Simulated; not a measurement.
# Relaxing fluorite-type CaF2, an end member of the CaF2–CdF2 series (96 atoms)

How does fluorite-type CaF2, an end member of the CaF2–CdF2 series (96 atoms) relax, and what do bonds, charges and levels look like afterwards?

Program: an electronic-structure code. Level of theory: Kohn-Sham DFT, PBE, PAW (set soft_2), plane waves. Results are calculated unless marked as measured.

This is a report of a sequence of runs, with most program output left out.

### Step 1. Set-up

The cell holds 96 atoms: 32 Ca and 64 F. Cell: a = 10.926 Å, b = 10.926 Å, c = 10.926 Å, α = 90.0°, β = 90.0°, γ = 90.0°. It derives from CaF2 (fluorite-type), repeated 2×2×2. Fluorite-type CaF2, 2 x 2 x 2 conventional cells, 0 of 32 Ca sites given to Cd at random (x = 0.000), lattice by Vegard's rule (a = 5.463 Å); every coordinate displaced by a Gaussian of 0.09 Å.

Limits known from the start: Sampling is at Γ alone, for a cell whose shortest periodic width is 11 Å.

### Step 2. Single point at the start

The forces at the start show how far the geometry lies from a minimum of this functional.

input.yaml reads:

```yaml
crystal:
  lattice:
    - [10.926, 0.0, 0.0]
    - [0.0, 10.926, 0.0]
    - [0.0, 0.0, 10.926]
  atoms:
    - { symbol: Ca, position: [0.99784, 0.9958, 0.99436] }
    - { symbol: F, position: [0.12149, 0.12206, 0.12149] }
    - { symbol: F, position: [0.36892, 0.37627, 0.37206] }
    - { symbol: Ca, position: [0.99109, 0.24037, 0.23881] }
    - { symbol: F, position: [0.14013, 0.37773, 0.38027] }
    - { symbol: F, position: [0.36478, 0.1243, 0.14662] }
    - { symbol: Ca, position: [0.25046, 0.00269, 0.24397] }
    - { symbol: F, position: [0.39035, 0.1281, 0.36252] }
    - { symbol: F, position: [0.12034, 0.38615, 0.12989] }
    - { symbol: Ca, position: [0.25597, 0.24727, 0.98747] }
    - { symbol: F, position: [0.3677, 0.36035, 0.1277] }
    - { symbol: F, position: [0.11486, 0.11494, 0.3795] }
    - { symbol: Ca, position: [0.00576, 0.01052, 0.50083] }
    - { symbol: F, position: [0.13183, 0.12789, 0.62748] }
    - { symbol: F, position: [0.36189, 0.36524, 0.88156] }
    - { symbol: Ca, position: [0.00686, 0.24085, 0.76355] }
    - { symbol: F, position: [0.11578, 0.36653, 0.87479] }
    - { symbol: F, position: [0.37138, 0.11479, 0.62486] }
    - { symbol: Ca, position: [0.2495, 0.01199, 0.75573] }
    - { symbol: F, position: [0.37974, 0.11988, 0.8797] }
    - { symbol: F, position: [0.13226, 0.37534, 0.62428] }
    - { symbol: Ca, position: [0.2437, 0.25464, 0.50401] }
    - { symbol: F, position: [0.36793, 0.37832, 0.62572] }
    - { symbol: F, position: [0.12784, 0.11576, 0.88737] }
    - { symbol: Ca, position: [0.99983, 0.50107, 0.99978] }
    - { symbol: F, position: [0.13423, 0.62655, 0.12433] }
    - { symbol: F, position: [0.36604, 0.87568, 0.38022] }
    - { symbol: Ca, position: [0.00968, 0.74154, 0.26105] }
    - { symbol: F, position: [0.12277, 0.87318, 0.35776] }
    - { symbol: F, position: [0.36551, 0.61172, 0.12315] }
    - { symbol: Ca, position: [0.24471, 0.50499, 0.24595] }
    - { symbol: F, position: [0.36756, 0.62877, 0.37719] }
    - { symbol: F, position: [0.12423, 0.88926, 0.11382] }
    - { symbol: Ca, position: [0.25767, 0.75694, 0.99985] }
    - { symbol: F, position: [0.36847, 0.86659, 0.11475] }
    - { symbol: F, position: [0.11492, 0.64782, 0.36898] }
    - { symbol: Ca, position: [0.00282, 0.49257, 0.4913] }
    - { symbol: F, position: [0.13205, 0.62357, 0.61967] }
    - { symbol: F, position: [0.37562, 0.8596, 0.88014] }
    - { symbol: Ca, position: [0.99788, 0.74325, 0.75951] }
    - { symbol: F, position: [0.13078, 0.87736, 0.86099] }
    - { symbol: F, position: [0.38576, 0.63714, 0.61784] }
    - { symbol: Ca, position: [0.24977, 0.50074, 0.742] }
    - { symbol: F, position: [0.37553, 0.63606, 0.87021] }
    - { symbol: F, position: [0.13785, 0.88334, 0.62396] }
    - { symbol: Ca, position: [0.25375, 0.7557, 0.49464] }
    - { symbol: F, position: [0.3723, 0.88183, 0.63617] }
    - { symbol: F, position: [0.11473, 0.6131, 0.87494] }
    - { symbol: Ca, position: [0.49672, 0.00656, 0.99869] }
    - { symbol: F, position: [0.62039, 0.12588, 0.12757] }
    - { symbol: F, position: [0.87143, 0.39776, 0.36872] }
    - { symbol: Ca, position: [0.49964, 0.24063, 0.25278] }
    - { symbol: F, position: [0.62091, 0.36887, 0.37544] }
    - { symbol: F, position: [0.87635, 0.12553, 0.13093] }
    - { symbol: Ca, position: [0.74391, 0.99809, 0.24215] }
    - { symbol: F, position: [0.86032, 0.12216, 0.37714] }
    - { symbol: F, position: [0.63176, 0.37305, 0.12572] }
    - { symbol: Ca, position: [0.74971, 0.2366, 0.99846] }
    - { symbol: F, position: [0.87485, 0.36184, 0.1167] }
    - { symbol: F, position: [0.61243, 0.12314, 0.36816] }
    - { symbol: Ca, position: [0.49619, 0.99812, 0.50348] }
    - { symbol: F, position: [0.61604, 0.1035, 0.63732] }
    - { symbol: F, position: [0.87809, 0.36124, 0.89006] }
    - { symbol: Ca, position: [0.5077, 0.23961, 0.73423] }
    - { symbol: F, position: [0.63754, 0.36724, 0.87616] }
    - { symbol: F, position: [0.87734, 0.12511, 0.62402] }
    - { symbol: Ca, position: [0.74703, 0.99732, 0.74835] }
    - { symbol: F, position: [0.87416, 0.13198, 0.87111] }
    - { symbol: F, position: [0.61051, 0.36498, 0.63053] }
    - { symbol: Ca, position: [0.74848, 0.26018, 0.48455] }
    - { symbol: F, position: [0.88708, 0.35935, 0.62495] }
    - { symbol: F, position: [0.62557, 0.12226, 0.86561] }
    - { symbol: Ca, position: [0.50322, 0.50059, 0.99209] }
    - { symbol: F, position: [0.62596, 0.60884, 0.14376] }
    - { symbol: F, position: [0.86594, 0.86143, 0.37674] }
    - { symbol: Ca, position: [0.50157, 0.74964, 0.24241] }
    - { symbol: F, position: [0.64155, 0.88358, 0.38451] }
    - { symbol: F, position: [0.86695, 0.62234, 0.13261] }
    [... 12 atom lines left out ...]
    - { symbol: Ca, position: [0.7594, 0.50497, 0.75303] }
    - { symbol: F, position: [0.86936, 0.62682, 0.88031] }
    - { symbol: F, position: [0.62566, 0.88553, 0.61254] }
    - { symbol: Ca, position: [0.75454, 0.75079, 0.49067] }
    - { symbol: F, position: [0.87039, 0.87526, 0.6224] }
    - { symbol: F, position: [0.62958, 0.61927, 0.87473] }
kpoints:
  mp_grid: { grid: [1, 1, 1] }
hamiltonian:
  xc: pbe
scf:
  occupations: { method: gaussian, width: 0.05 }
output:
  forces: true
```

Run with:

```sh
$ dft run input.yaml --threads 4 --pin off --max-ram 8192MiB --backend cpu --events-out ev --progress --plain --runs-dir out
```

Wall time 17 s (4 threads of Intel Xeon Platinum 8259CL at 2.50GHz (Skylake/Cascade Lake), shared host); peak memory 1.9 GiB.

The run gave:

```yaml
free_energy: -110066.1036 eV
free_energy_per_atom: -1146.5219 eV/atom
scf_cycles: 9
r_m_s_force_component: 0.7614 eV/Å
longest_force: 3.938 eV/Å
fermi_energy: 7.23 eV
```

The r.m.s. force component of 0.76 eV/Å sets the starting point.

Length of the force by element:

```csv
element,coordination,atoms,mean length of the force (eV/Å),spread,least,most
Ca,all,32,1.36,0.638,0.562,3.94
F,all,64,1.04,0.622,0.143,3.68
```

### Step 3. Relaxation

The atoms are relaxed in the fixed cell, aiming at the force tolerance of the input.

Edit input.yaml of step 2 so:

```diff
@@ -15 +15,4 @@
   forces: true
+relax:
+  f_tol: 0.05
+  max_steps: 120
```

It took 40 s on 4 threads; peak memory 1.9 GiB; 2.4 min of CPU time.

Step by step:

| step | energy less that of the first step (eV) | largest force component (eV/Å) |
| --- | --- | --- |
| 1 | 0.0000 | 2.6573 |
| 2 | -5.8666 | 1.3560 |
| 3 | -7.5127 | 0.0147 |
| 4 | -7.5127 | 0.0147 |

The atoms that moved most (Å):

| atom | dx | dy | dz | length |
| --- | --- | --- | --- | --- |
| F87 | -0.199 | 0.215 | -0.070 | 0.301 |
| F36 | 0.102 | -0.257 | 0.056 | 0.282 |
| F62 | 0.095 | 0.219 | -0.138 | 0.276 |
| F51 | 0.035 | -0.257 | 0.064 | 0.267 |
| F6 | 0.107 | -0.011 | -0.239 | 0.262 |
| F74 | -0.012 | 0.155 | -0.206 | 0.258 |
| F77 | -0.182 | -0.109 | -0.106 | 0.237 |
| Ca88 | 0.095 | -0.195 | -0.069 | 0.228 |

The relaxation changed the energy by -78.3 meV/atom, and atoms moved by 0.15 Å r.m.s., 0.30 Å at most.

### Step 4. Local order after relaxation

Bonds before and after, by the cutoffs listed below:

| pair | bonds before | bonds after | mean before (Å) | mean after (Å) | spread before (Å) | spread after (Å) |
| --- | --- | --- | --- | --- | --- | --- |
| F-Ca | 255 | 256 | 2.370 | 2.366 | 0.127 | 0.002 |

Density 3.18 g/cm³, 13.59 Å³ an atom.

Pair distribution functions g(r), in bins of 0.2 Å:

| r (Å) | total | F-F | F-Ca | Ca-Ca |
| --- | --- | --- | --- | --- |
| 2.30 | 5.10 | 0.00 | 11.50 | 0.00 |
| 2.50 | 0.00 | 0.00 | 0.00 | 0.00 |
| 2.70 | 2.91 | 6.55 | 0.00 | 0.00 |
| 2.90 | 0.00 | 0.00 | 0.00 | 0.00 |
| 3.10 | 0.00 | 0.00 | 0.00 | 0.00 |
| 3.30 | 0.00 | 0.00 | 0.00 | 0.00 |
| 3.50 | 0.00 | 0.00 | 0.00 | 0.00 |
| 3.70 | 0.00 | 0.00 | 0.00 | 0.00 |
| 3.90 | 4.32 | 6.50 | 0.00 | 12.95 |
| 4.10 | 0.00 | 0.00 | 0.00 | 0.00 |
| 4.30 | 0.00 | 0.00 | 0.00 | 0.00 |
| 4.50 | 4.22 | 0.00 | 9.50 | 0.00 |
| 4.70 | 1.29 | 2.90 | 0.00 | 0.00 |
| 4.90 | 0.00 | 0.00 | 0.00 | 0.00 |
| 5.10 | 0.00 | 0.00 | 0.00 | 0.00 |
| 5.30 | 0.00 | 0.00 | 0.00 | 0.00 |
| 5.50 | 1.08 | 1.62 | 0.00 | 3.25 |
| 5.70 | 0.00 | 0.00 | 0.00 | 0.00 |
| 5.90 | 2.43 | 0.00 | 5.45 | 0.00 |
| 6.10 | 2.31 | 5.18 | 0.00 | 0.00 |
| 6.30 | 0.00 | 0.00 | 0.00 | 0.00 |
| 6.50 | 0.00 | 0.00 | 0.00 | 0.00 |
| 6.70 | 2.91 | 4.37 | 0.00 | 8.75 |
| 6.90 | 0.00 | 0.00 | 0.00 | 0.00 |
| 7.10 | 2.30 | 0.00 | 5.17 | 0.00 |
| 7.30 | 0.00 | 0.00 | 0.00 | 0.00 |
| 7.50 | 0.00 | 0.00 | 0.00 | 0.00 |
| 7.70 | 1.08 | 1.63 | 0.00 | 3.26 |

Bonds by pair of elements; cutoffs follow the first minimum of g(r), held within bounds set by covalent radii, and pairs that aren't listed don't count as bonded:

| pair A-B | cutoff (Å) | bonds | mean length (Å) | spread (Å) | shortest (Å) | B about A | A about B |
| --- | --- | --- | --- | --- | --- | --- | --- |
| F-Ca | 2.77 | 256 | 2.37 | 0.002 | 2.35 | 4 | 8 |

How many atoms have how many bonded neighbours:

```csv
element,mean,4,8
Ca,8,0,32
F,4,64,0
```

Bond angles, per cent of each kind in bins of 5°:

```
angle (°)  F-Ca-F  Ca-F-Ca
    70–75    42.9      0.0
    75–80     0.0      0.0
    80–85     0.0      0.0
    85–90     0.0      0.0
    90–95     0.0      0.0
   95–100     0.0      0.0
  100–105     0.0      0.0
  105–110    42.9    100.0
  110–115     0.0      0.0
  115–120     0.0      0.0
  120–125     0.0      0.0
  125–130     0.0      0.0
  130–135     0.0      0.0
  135–140     0.0      0.0
  140–145     0.0      0.0
  145–150     0.0      0.0
  150–155     0.0      0.0
  155–160     0.0      0.0
  160–165     0.0      0.0
  165–170     0.0      0.0
  170–175     0.0      0.0
  175–180    14.3      0.0
```

Bond angles (no mean is given where the spread exceeds 20°):

```
  angle  count  mean (°)  spread (°)
 F-Ca-F    896         -           -
Ca-F-Ca    384       110         0.1
```

By these cutoffs all Ca atoms have 8 and all F atoms have 4 bonded neighbours.

### Step 5. Single point at the relaxed geometry

One more single point at the end of the walk gives the fuller output and checks the residual forces.

input.yaml reads:

```yaml
crystal:
  lattice:
    - [10.926, 0.0, 0.0]
    - [0.0, 10.926, 0.0]
    - [0.0, 0.0, 10.926]
  atoms:
    - { symbol: Ca, position: [0.99993, 0.9984, 0.99941] }
    - { symbol: F, position: [0.12453, 0.12397, 0.12458] }
    - { symbol: F, position: [0.37484, 0.37405, 0.37471] }
    - { symbol: Ca, position: [0.99934, 0.24891, 0.2494] }
    [... 86 atom lines left out ...]
    - { symbol: Ca, position: [0.74985, 0.4986, 0.74983] }
    - { symbol: F, position: [0.87479, 0.62341, 0.8748] }
    - { symbol: F, position: [0.62453, 0.87375, 0.6247] }
    - { symbol: Ca, position: [0.74986, 0.74879, 0.49969] }
    - { symbol: F, position: [0.87468, 0.87366, 0.62473] }
    - { symbol: F, position: [0.62485, 0.62347, 0.87497] }
kpoints:
  mp_grid: { grid: [1, 1, 1] }
hamiltonian:
  xc: pbe
scf:
  occupations: { method: gaussian, width: 0.05 }
output:
  forces: true
  stress: true
  populations: true
  dos:
    method: { smearing: { sigma: 0.1 } }
    de: 0.1
    projected: { site_lists: { Ca: [Ca], F: [F] } }
  eigenvalues: true
  write_density: true
  write_potential: true
  volumetric_format: npy
  elf: true
```

It took 22 s on 4 threads; peak memory 1.9 GiB.

Numbers from this run:

```yaml
free_energy: -110073.6164 eV
free_energy_per_atom: -1146.6002 eV/atom
scf_cycles: 7
pressure: 2.179 GPa
r_m_s_force_component: 0.00487 eV/Å
longest_force: 0.02259 eV/Å
fermi_energy: 6.972 eV
spacing_of_highest_filled_and_lowest_empty_level: 7.295 eV
spilling_of_the_projection: 0.008518
```

Löwdin charges by element (they lack the spilled electrons, 0.068 e an atom on average):

```csv
element,coordination,atoms,mean charge (e),spread,least,most
Ca,all,32,1.74,0,1.74,1.74
F,all,64,-0.768,0,-0.768,-0.768
```

Density of states as counts of states in windows of 1 eV (from the Fermi level), total and the larger projections:

```csv
from (eV),to (eV),total,F p
-18,-7,0.0,0.0
-7,-6,6.3,5.6
-6,-5,142.2,134.8
-5,-4,145.3,141.2
-4,-3,90.2,89.1
-3,3,0.0,0.0
3,4,2.0,0.0
4,5,24.2,0.9
```

Between -26 and -18 eV lie 320 more states.

The stored curve holds about 704 of the 768 electrons; the rest, give or take the few that broadening carries across the Fermi level, lie in deeper levels below its range.

The levels nearest the highest filled one (over half full), pooled over k-points and spins:

```csv
level less the highest filled one (eV),occupation
-0.09,2
-0.0899,2
-0.0896,2
-1.0e-4,2
0,2
0,2
7.29,0
8.12,0
8.12,0
8.12,0
8.44,0
8.44,0
```

ELF in the ac plane at fractional y = 0.123, with atoms of F within 0.2 Å of it. It is the smooth field of the valence electrons, not physical close to the nuclei.

Ten even steps from '0' (0.02) to '9' (0.80), each cell a mean:
```
0023420000243200013431000134310
0389985004899830169997202799961
0698797117978960289789404997982
0599897107999950289899303998982
0158862002688610037875101478740
0001100000011000001110000011100
0013320000233200003431000134310
0389995004899830169997202799961
0698797117978960289789404997982
0599897107999950289899303998982
0158862002688610037875101478740
0001100000011000000110000011000
0023420000243200013431000134310
0389984005899830169997202799961
0698797117978960289789404997982
0599896107999950289899303998982
0168862002688610037885101488740
0001100000011000000100000001000
0023420000243200013431000134310
0389984004899830169997202799961
0698797117978960289789404997982
0599897107999950289899303998982
0158862002688510037875101478740
0001100000011000000110000011000
```
Columns run along a (10.9 Å), rows up along c (10.9 Å). Atoms in or near the plane, at fractional coordinates: F at (0.12, 0.12), F at (0.37, 0.12), F at (0.37, 0.37), F at (0.12, 0.37), F at (0.12, 0.62), F at (0.37, 0.62), F at (0.37, 0.87), F at (0.12, 0.87), F at (0.62, 0.12), F at (0.87, 0.12), F at (0.87, 0.37), F at (0.62, 0.37), F at (0.62, 0.62), F at (0.87, 0.62) and more.

Electrostatic potential energy in the ac plane at fractional y = 0.123, with atoms of F within 0.2 Å of it. With pseudopotentials it is smooth inside the atoms' cores, unlike the true potential.

Ten even steps from '_' (-37 eV) to '@' (10 eV), each cell a mean:
```
@@@@@@@@@@@@@@@@@@@@@@@@@@@@@@@@@@@@@@@@@@@@@@@@@@@@@@@@@@@@@@
@@@@%%++++%%@@@@@@@@%%++++%%@@@@@@@@##++**@@@@@@@@@@**++##@@@@
@@@@++____--@@@@@@@@--____++@@@@@@%%..____**@@@@@@##..__::%%@@
@@@@**....==@@@@@@@@++....**@@@@@@@@--..::##@@@@@@%%::__--%%@@
@@@@@@%%%%@@@@@@@@@@@@%%%%@@@@@@@@@@@@%%@@@@@@@@@@@@@@%%@@@@@@
@@@@@@@@@@@@@@@@@@@@@@@@@@@@@@@@@@@@@@@@@@@@@@@@@@@@@@@@@@@@@@
@@@@@@@@@@@@@@@@@@@@@@@@@@@@@@@@@@@@@@@@@@@@@@@@@@@@@@@@@@@@@@
@@@@%%++++%%@@@@@@@@%%++++%%@@@@@@@@##++**@@@@@@@@@@**++##@@@@
@@@@++____--@@@@@@@@--____++@@@@@@%%..____**@@@@@@##____::%%@@
@@@@**....==@@@@@@@@++....**@@@@@@@@--__::##@@@@@@%%::__--%%@@
@@@@@@%%%%@@@@@@@@@@@@%%%%@@@@@@@@@@@@%%@@@@@@@@@@@@@@%%@@@@@@
@@@@@@@@@@@@@@@@@@@@@@@@@@@@@@@@@@@@@@@@@@@@@@@@@@@@@@@@@@@@@@
@@@@@@@@@@@@@@@@@@@@@@@@@@@@@@@@@@@@@@@@@@@@@@@@@@@@@@@@@@@@@@
@@@@%%++++%%@@@@@@@@%%++++@@@@@@@@@@##++**@@@@@@@@@@**++##@@@@
@@@@++____--@@@@@@@@--____++@@@@@@%%..____**@@@@@@##____::%%@@
@@@@**....++@@@@@@@@++....**@@@@@@@@--..::##@@@@@@%%::..--%%@@
@@@@@@%%%%@@@@@@@@@@@@%%%%@@@@@@@@@@@@%%%%@@@@@@@@@@%%%%@@@@@@
@@@@@@@@@@@@@@@@@@@@@@@@@@@@@@@@@@@@@@@@@@@@@@@@@@@@@@@@@@@@@@
@@@@@@@@@@@@@@@@@@@@@@@@@@@@@@@@@@@@@@@@@@@@@@@@@@@@@@@@@@@@@@
@@@@%%++++%%@@@@@@@@%%++++%%@@@@@@@@##++**@@@@@@@@@@**++##@@@@
@@@@++____--@@@@@@@@--____++@@@@@@%%..____**@@@@@@##..__::%%@@
@@@@**....++@@@@@@@@++....**@@@@@@@@--..::##@@@@@@%%::..--%%@@
@@@@@@%%%%@@@@@@@@@@@@%%%%@@@@@@@@@@@@%%%%@@@@@@@@@@%%%%@@@@@@
@@@@@@@@@@@@@@@@@@@@@@@@@@@@@@@@@@@@@@@@@@@@@@@@@@@@@@@@@@@@@@
```
Columns run along a (10.9 Å; values clipped at the 3rd and 97th percentile), rows up along c (10.9 Å). Atoms in or near the plane, at fractional coordinates: F at (0.12, 0.12), F at (0.37, 0.12), F at (0.37, 0.37), F at (0.12, 0.37), F at (0.12, 0.62), F at (0.37, 0.62), F at (0.37, 0.87), F at (0.12, 0.87), F at (0.62, 0.12), F at (0.87, 0.12), F at (0.87, 0.37), F at (0.62, 0.37), F at (0.62, 0.62), F at (0.87, 0.62) and more.

Mean Löwdin charges: Ca +1.74, F -0.77 e (they miss 0.85 % of the electrons, so they add up to more than the cell's charge).

The surroundings of F68, picked at random, nearest first, numbered as they follow in the input and with coordinates relative to it.

```csv
atom,x,y,z,distance (Å),bonds,Löwdin charge (e)
F68,0.00,0.00,0.00,0.00,4,-0.77
Ca67,-1.37,-1.36,-1.37,2.36,8,1.74
Ca16,1.36,1.37,-1.36,2.37,8,1.74
Ca1,1.37,-1.36,1.36,2.37,8,1.74
Ca58,-1.37,1.37,1.37,2.37,8,1.74
F72,-2.73,0.00,0.00,2.73,4,-0.77
F54,0.00,0.00,2.73,2.73,4,-0.77
F24,2.73,0.00,0.00,2.73,4,-0.77
F66,0.00,0.00,-2.73,2.73,4,-0.77
F63,0.00,2.73,0.00,2.73,4,-0.77
F87,0.01,-2.73,0.00,2.73,4,-0.77
```

The column of bonds counts only the pairs F-Ca within 2.77 Å; other neighbours, such as metal atoms beside each other in a compound, aren't counted, and periodic images can show an atom twice.

### Step 6. Summary of results

```json
{
 "energy change in the relaxation": "-78.26 meV/atom",
 "r.m.s. displacement": "0.1526 Å",
 "largest displacement": "0.3008 Å",
 "free energy per atom": "-1146.6002 eV/atom",
 "density": "3.181 g/cm³",
 "pressure": "2.179 GPa",
 "r.m.s. force component": "0.00487 eV/Å",
 "gap (highest filled to lowest empty level)": "7.295 eV",
 "wall time of the 3 DFT runs": "78 s"
}
```

In words: Relaxation lowers the energy by 78.3 meV/atom and moves atoms by 0.15 Å r.m.s.; the r.m.s. force component goes from 0.76 to 0.0049 eV/Å. By the final cutoffs 0 of 255 bonded pairs parted and 1 joined. The r.m.s. move is of the size of the random displacements put into the start (0.156 Å r.m.s. in three dimensions). First to last step the energy falls by 7.513 eV; the largest move, 0.30 Å, is that of F87. The F-Ca bonds go from 2.370 Å (spread 0.127) to 2.366 Å (spread 0.002), and their number from 255 to 256. With the cutoffs above, all Ca atoms have 8 and all F atoms have 4 bonded neighbours. The highest filled and lowest empty levels differ by 7.29 eV at Γ alone; the mesh holds the band edges only if they fold onto it, so the gap at this level can be narrower or closed, while semilocal functionals tend to narrow gaps against experiment.

What to keep in mind: The pressure of 2.2 GPa says that the cell would expand at this level of theory.

[Logs are printed without paths, hosts, clocks, repeated set-up lines and the standing remarks that a program may print on its own settings, such as how far it seeks lower states.]

[Hosts, paths, dates, database ids (printed as entryN), source tags and the programs' standing remarks are cut or masked in the printed files.]
